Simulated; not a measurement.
# Y on Al(100): change of the work function

Aim: the work function of Al(100) at several coverages of Y (hollow site), and the dipole that each adsorbate carries.

Calculated with an electronic-structure code; plane-wave DFT, PBE, built-in PAW.

## 1. Starting point

The cell holds 4 atoms: 4 Al. Its edges and angles: a = 2.864 Å, b = 2.864 Å, c = 24.075 Å, α = 90.0°, β = 90.0°, γ = 90.0°. Vacuum lies along c.

## 2. The clean slab

The bare slab comes first, as the zero from which every change is counted. The two lowest layers are held at bulk places and the upper ones relax. The dipole correction removes the false field that a one-sided slab makes across the periodic vacuum, so each face gets a flat vacuum level of its own.

input.yaml

```yaml
crystal:
  lattice:
    - [2.8637824638, 0.0, 0.0]
    - [0.0, 2.8637824638, 0.0]
    - [0.0, 0.0, 24.075]
  atoms:
    - { symbol: Al, position: [0.5, 0.5, 0.3738317757] }
    - { symbol: Al, position: [0.0, 0.0, 0.4579439252] }
    - { symbol: Al, position: [0.5, 0.5, 0.5420560748] }
    - { symbol: Al, position: [0.0, 0.0, 0.6261682243] }
kpoints:
  mp_grid: { grid: [12, 12, 1] }
hamiltonian:
  xc: pbe
scf:
  occupations: { method: fermi_dirac, width: 0.1 }
  convergence: { dr2_threshold: 1.0e-08 }
efield:
  axis: 3
  dipole_correction: true
  ramp_position: 0.97
  ramp_width: 0.06
relax:
  f_tol: 0.02
  max_steps: 60
  constraints: [{ sites: [0, 1] }]
output:
  write_potential: true
  write_density: true
  volumetric_format: npy
```

Launch:

```sh
dft run input.yaml --threads 2 --pin off --max-ram 4096MiB --backend cpu --events-out ev --progress --plain --runs-dir out
```

Numbers of over 12 decimals in the logs are rounded to 6 here.

Output:

```text
Engine: dft, x86_64-unknown-linux-gnu
Pseudopotentials: kind: paw
Pseudopotential: Al, paw, valence charge 3, recommended cutoff 420 eV (normal), Al.paw
Functional definition: PBE
  parameter kappa = 0.804
  parameter beta = 0.066725
  exchange = pbe_x(kappa = kappa, mu = beta*pi^2/3)
  correlation = pbe_c(beta = beta)
Crystal: 4 atoms, lattice volume = 197.445 Å³
Basis set: ecut = 420 eV, 3877 PW (Γ), exchange–correlation on 40×40×324 points (8 copies of the dense FFT grid, shifted against one another)
Bands: 10, of which v1, the nominal top of the filled ones, is band 6 counted from 1 (5 counted from 0)
Symmetry: 8 space group operations
k-points: 28 of 144
Non-local potential: Al, projectors of the file, l = 0: 2, l = 1: 2, l = 2: 1
PAW form: soft (Blöchl's): semilocal exchange-correlation on the pseudo side does not see the compensation charge
PAW one-centre angular grid: Al, 110 points (default); XC on 64 Gauss nodes
Initial density: superposition of atomic densities (neutral atoms: chi_scale 0, normalization atom), corrected by the library's trained network
Initial wavefunctions: pseudopotential atomic-orbital guess
Functional: x = pbe(κ = 0.804, μ = 0.219515), c = pbe(β = 0.066725)
SCF iter   1: F=—  HF=-2149.073312 eV  |F-HF|=—  |Δ(HF+E_count)|=         —  Δρ=1.35e-3  dr2=4.43e-2  ethr=1.77e-3  p=0.000 e·Å  D=5.93e-14 V/Å  ΔV_dip=-0.00 eV  dr2_dipole=8.89e-8  V_vac-E_F(+/−)=4.19/4.19 eV  ⟨swp⟩=7.7  Hψ=2497  notcnv=0
efield: sawtooth ramp at fractional position 0.9700 (set: `efield.ramp_position`, or a place that a band, a saddle search or an elastic batch's reference lends), width 0.0600; the density the first Hamiltonian is built on has a dipole p = 0.000 e·Å; the dipole correction subtracts the counter field D = 5.93e-14 V/Å, which shifts the + side's vacuum level by -0.00 eV against the − side's; the planar-averaged density in the ramp window peaks in size at 7.4e-6 e/Å³
preconditioner: auto → LDOS  [metal: Δε(μ)=0.111 eV  Ē_g=6.245 eV  σ=0.100 eV  W_gap=0.27  n_scr=12 (ndim 8)  ℏωp=9.2 eV  f_vac=0.539  D(μ)=1.77/eV (n_scr^D=8)  β→1.0]
SCF iter   2: F=—  HF=-2149.069338 eV  |F-HF|=—  |Δ(HF+E_count)|=   3.97e-3  Δρ=3.72e-4  dr2=2.51e-4  ethr=3.69e-4  p=-0.000 e·Å  D=-1.60e-6 V/Å  ΔV_dip=0.00 eV  dr2_dipole=1.12e-7  V_vac-E_F(+/−)=4.30/4.30 eV  ⟨swp⟩=1.2  Hψ=520  notcnv=0
SCF iter   3: F=—  HF=-2149.069584 eV  |F-HF|=—  |Δ(HF+E_count)|=   2.46e-4  Δρ=6.51e-5  dr2=6.56e-5  ethr=2.09e-6  p=0.000 e·Å  D=1.18e-6 V/Å  ΔV_dip=-0.00 eV  dr2_dipole=1.43e-9  V_vac-E_F(+/−)=4.30/4.30 eV  ⟨swp⟩=2.6  Hψ=553  notcnv=0
SCF iter   4: F=—  HF=-2149.069765 eV  |F-HF|=—  |Δ(HF+E_count)|=   1.81e-4  Δρ=1.90e-5  dr2=7.49e-6  ethr=5.47e-7  p=0.000 e·Å  D=1.08e-6 V/Å  ΔV_dip=-0.00 eV  dr2_dipole=3.06e-11  V_vac-E_F(+/−)=4.30/4.30 eV  ⟨swp⟩=1.4  Hψ=323  notcnv=0
SCF iter   5: F=—  HF=-2149.069768 eV  |F-HF|=—  |Δ(HF+E_count)|=   2.46e-6  Δρ=2.85e-6  dr2=1.76e-8  ethr=6.24e-8  p=0.000 e·Å  D=1.09e-7 V/Å  ΔV_dip=-0.00 eV  dr2_dipole=2.58e-10  V_vac-E_F(+/−)=4.30/4.30 eV  ⟨swp⟩=2.1  Hψ=349  notcnv=0
SCF iter   6: F=-2149.069768 eV  HF=-2149.069768 eV  |F-HF|=2.21e-9  |Δ(HF+E_count)|=   1.32e-7  Δρ=9.92e-7  dr2=8.45e-9  ethr=8.33e-11  p=0.000 e·Å  D=2.72e-7 V/Å  ΔV_dip=-0.00 eV  dr2_dipole=9.45e-11  V_vac-E_F(+/−)=4.30/4.30 eV  ⟨swp⟩=10.3  Hψ=2054  notcnv=0
SCF 1 converged in 6 iterations: F = -2149.069768 eV  dr2 = 8.45e-9
  greatest PAW one-centre occupation: 0.476 electrons in one spin orbital (limit 2), on the Al atom at site 0 (counted from 0), in its partial waves of l = 0
relax step   1: F+E_penalty+E_count = -2149.06976777 eV  Δ(F+E_penalty+E_count) = +0.000e0 eV  max|allowed force component| = 8.598e-2 eV/Å  Δτ_max = 0.0000 Å  (6 SCF iters, accepted)
Initial density: handed on by an earlier stage of this run
Initial wavefunctions: those handed on with the density
iter 1 solved again at ethr=3.58e-5 eV; its pass at ethr=3.10e-3 eV (dr2=4.30e-3 eV) is discarded
SCF iter   1: F=—  HF=-2149.070735 eV  |F-HF|=—  |Δ(HF+E_count)|=         —  Δρ=3.87e-4  dr2=4.25e-3  ethr=3.58e-5  p=0.000 e·Å  D=2.72e-7 V/Å  ΔV_dip=-0.00 eV  dr2_dipole=8.48e-4  V_vac-E_F(+/−)=4.30/4.30 eV  ⟨swp⟩=1.1  Hψ=1337  notcnv=0
efield: sawtooth ramp at fractional position 0.9700 (set: `efield.ramp_position`, or a place that a band, a saddle search or an elastic batch's reference lends), width 0.0600; the density the first Hamiltonian is built on has a dipole p = 0.000 e·Å; the dipole correction subtracts the counter field D = 2.72e-7 V/Å, which shifts the + side's vacuum level by -0.00 eV against the − side's; the planar-averaged density in the ramp window peaks in size at 1.1e-7 e/Å³
preconditioner: auto → LDOS  [metal: Δε(μ)=0.091 eV  Ē_g=6.216 eV  σ=0.100 eV  W_gap=0.22  n_scr=12 (ndim 8)  ℏωp=9.2 eV  f_vac=0.537  D(μ)=1.89/eV (n_scr^D=10)  β→1.0]
SCF iter   2: F=—  HF=-2149.070368 eV  |F-HF|=—  |Δ(HF+E_count)|=   3.66e-4  Δρ=2.37e-4  dr2=6.53e-4  ethr=3.54e-5  p=0.000 e·Å  D=5.37e-5 V/Å  ΔV_dip=-0.00 eV  dr2_dipole=5.89e-5  V_vac-E_F(+/−)=4.30/4.30 eV  ⟨swp⟩=2.3  Hψ=395  notcnv=0
SCF iter   3: F=—  HF=-2149.070334 eV  |F-HF|=—  |Δ(HF+E_count)|=   3.39e-5  Δρ=4.24e-5  dr2=3.63e-5  ethr=5.44e-6  p=0.000 e·Å  D=3.76e-4 V/Å  ΔV_dip=-0.01 eV  dr2_dipole=5.08e-6  V_vac-E_F(+/−)=4.29/4.30 eV  ⟨swp⟩=2.6  Hψ=441  notcnv=0
SCF iter   4: F=—  HF=-2149.070508 eV  |F-HF|=—  |Δ(HF+E_count)|=   1.74e-4  Δρ=8.66e-6  dr2=3.60e-7  ethr=3.03e-7  p=0.000 e·Å  D=3.71e-4 V/Å  ΔV_dip=-0.01 eV  dr2_dipole=7.79e-10  V_vac-E_F(+/−)=4.29/4.30 eV  ⟨swp⟩=1.8  Hψ=407  notcnv=0
SCF iter   5: F=—  HF=-2149.070509 eV  |F-HF|=—  |Δ(HF+E_count)|=   4.41e-7  Δρ=2.82e-6  dr2=1.68e-8  ethr=3.00e-9  p=0.000 e·Å  D=3.75e-4 V/Å  ΔV_dip=-0.01 eV  dr2_dipole=8.10e-10  V_vac-E_F(+/−)=4.29/4.30 eV  ⟨swp⟩=2.5  Hψ=523  notcnv=0
SCF iter   6: F=-2149.070509 eV  HF=-2149.070509 eV  |F-HF|=3.50e-9  |Δ(HF+E_count)|=   4.54e-8  Δρ=6.31e-7  dr2=1.37e-9  ethr=8.33e-11  p=0.000 e·Å  D=3.78e-4 V/Å  ΔV_dip=-0.01 eV  dr2_dipole=1.03e-10  V_vac-E_F(+/−)=4.29/4.30 eV  ⟨swp⟩=9.2  Hψ=1841  notcnv=0
SCF 2 converged in 6 iterations: F = -2149.070509 eV  dr2 = 1.37e-9
  greatest PAW one-centre occupation: 0.477 electrons in one spin orbital (limit 2), on the Al atom at site 3 (counted from 0), in its partial waves of l = 0
relax step   2: F+E_penalty+E_count = -2149.07050878 eV  Δ(F+E_penalty+E_count) = -7.410e-4 eV  max|allowed force component| = 1.989e-2 eV/Å  Δτ_max = 0.0157 Å  (6 SCF iters, accepted)
NSCF: frozen V_eff on 28 k-points
the search or the solves at the SCF's close seem to have found levels that the self-consistency loop had missed (the run counts 1). By its estimate they hold under 1e-12 electrons; where the run keeps them, the occupations were computed again with them
WARN: The output density's exchange-correlation potential varies sharply where the density is thin. Do not read a vacuum level from v_tot or v_xc, or from such a field of the output density. On a cell that repeats whose density bears no net charge and no dipole along the vacuum's axis use v_es (v_loc + v_h of the components); under efield.dipole_correction with no amplitude use v_es + v_field, which holds any externa [...]
SCF converged after 6 iterations
Free energy (F): -2149.070509 eV
Harris-Foulkes:  -2149.070509 eV  (|F-HF|=3.50e-9)
Internal energy: -2149.011085 eV  (E = F + TS)
E sigma→0 (E₀):  -2149.040797 eV
Entropy (-TS):   -0.059424 eV (-14.856 meV/atom)
Fermi energy:    -0.147918 eV
Dipole field:    D = 0.000364 V/Å  (p = 0.000397 e·Å, saw-weighted, corrected)
Work function:   Φ+ = 4.2929 eV   Φ− = 4.3016 eV
Levels:          The Fermi level and band energies are counted from a zero that moves with the ramp; work functions are not
--- Per-component energies (eV) ---
  E_band       = -50.329324
  E_kinetic    = 85.713780
  E_local      = -2761.718003  (includes V_loc(G=0)·N_el)
  E_nonlocal   = 41.955322
  E_hartree    = 1354.964306
  E_xc         = -155.889556
  E_vxc        = -111.721352  (∫ρ·V_xc dr)
  E_paw        = -1869.136310  (= ΣΔE_a)
  E_vpaw       = -14.488216  (= ΣTr[D̂ρ^β])
  E_aug_tail   = -0.000009  (compensation charges beyond the density's cutoff)
  E_efield     = 0.000000  (sawtooth field / dipole correction)
  E_vefield    = 0.000005  (∫n·V_field dr)
  E_ewald      = 1155.099385
  E_smearing   = -0.059424  (= −TS)
  E_closure    = 0.000000  (closes the sum)
  Σ components = -2149.070509   (vs F -2149.070509, Δ=0.00e0)
--- Forces (eV/Å), atoms counted from 1 ---
  atom   1  Al    -0.00000000     0.00000000    -0.04353653
  atom   2  Al     0.00000000     0.00000000     0.03675537
  atom   3  Al    -0.00000000     0.00000000     0.01989356
  atom   4  Al    -0.00000000     0.00000000    -0.01311346
  max |Σ_I F_I| component: 1.06e-6 eV/Å
--- Band table (eV; the first three rows and the last of 28) ---
  k-point 0: bands = ["-10.7344", "-9.3519", "-7.2434", "-4.4197", "-2.1006", "1.3274", "3.2832", "4.1394", "4.3751", "5.5434"]
  k-point 1: bands = ["-10.6095", "-9.2280", "-7.1208", "-4.2979", "-1.9846", "1.4396", "3.4047", "3.5200", "4.2685", "4.4924"]
  k-point 2: bands = ["-10.2356", "-8.8569", "-6.7537", "-3.9335", "-1.6377", "1.1533", "1.8770", "2.5034", "3.7893", "4.4870"]
  k-point 27: bands = ["-2.5943", "-2.5943", "-1.3140", "-1.3140", "-1.2842", "-1.2630", "0.1501", "0.1695", "0.6486", "0.6486"]
--- Relaxed structure (2 steps of the walk, 2 accepted, 0 SCFs on fresh bases) ---
  F+E_penalty+E_count = -2149.07050878 eV   max|allowed force component| = 1.989e-2 eV/Å
  atoms:
    - { symbol: Al, position: [0.5, 0.5, 0.373832] }
    - { symbol: Al, position: [0.0, 0.0, 0.457944] }
    - { symbol: Al, position: [0.5, 0.5, 0.541405] }
    - { symbol: Al, position: [0, 0.0, 0.626621] }
```

The job ended after 8.8 s (2 threads of Intel Xeon Platinum 8259CL at 2.50GHz (Skylake/Cascade Lake), shared host; peak memory 0.44 GiB).

Relaxation path:

| step | energy less that of the first step (eV) | largest force component (eV/Å) |
| --- | --- | --- |
| 1 | 0.0000 | 0.0860 |
| 2 | -0.0007 | 0.0199 |

Forces are held to the 8 operations that the run works with; a distortion that breaks them can't arise in this run.

The atoms that moved most (Å):

| atom | dx | dy | dz | length |
| --- | --- | --- | --- | --- |
| Al3 | 0.000 | 0.000 | -0.016 | 0.016 |
| Al4 | 0.000 | 0.000 | 0.011 | 0.011 |

This step gave:

```
energy at zero smearing   : -2149.0408 eV
work function, upper face : 4.293 eV
dipole along the normal   : 3.97e-4 e·Å
```

Running mean over 2.025 Å of the planar mean; the ramp of the sawtooth is left out. Electron's electrostatic potential energy less the Fermi level against z:

| z (Å) | electron's electrostatic potential energy less the Fermi level (eV) |
| --- | --- |
| 3.0 | 4.30 |
| 3.5 | 4.30 |
| 4.0 | 4.30 |
| 4.5 | 4.30 |
| 5.0 | 4.30 |
| 5.5 | 4.28 |
| 6.0 | 4.23 |
| 6.5 | 4.06 |
| 7.0 | 3.50 |
| 7.5 | 1.87 |
| 8.0 | -0.524 |
| 8.5 | -2.83 |
| 9.0 | -4.18 |
| 9.5 | -4.50 |
| 10.0 | -4.56 |
| 10.5 | -4.57 |
| 11.0 | -4.58 |
| 11.5 | -4.61 |
| 12.0 | -4.62 |
| 12.5 | -4.61 |
| 13.0 | -4.56 |
| 13.5 | -4.49 |
| 14.0 | -4.45 |
| 14.5 | -4.42 |
| 15.0 | -4.25 |
| 15.5 | -3.15 |
| 16.0 | -0.942 |
| 16.5 | 1.48 |
| 17.0 | 3.30 |
| 17.5 | 4.00 |
| 18.0 | 4.21 |
| 18.5 | 4.27 |
| 19.0 | 4.29 |
| 19.5 | 4.29 |
| 20.0 | 4.29 |
| 20.5 | 4.29 |
| 21.0 | 4.29 |

The relaxation took 2 steps and lowered the energy by 7.4e-4 eV; the largest force on the free atoms ends at 0.020 eV/Å.

The work function of the upper face is 4.29 eV.

(Continued in part 2 of 4.)

[Logs are printed without paths, hosts, clocks, repeated set-up lines and the standing remarks that a program may print on its own settings, such as how far it seeks lower states.]

[Hosts, paths, dates, database ids (printed as entryN), source tags and the programs' standing remarks are cut or masked in the printed files.]

[Maps of the electrostatic potential energy from the program leave out the sawtooth potential of an applied field or a dipole correction, so their vacuum need not be flat; planar profiles and work functions include it.]
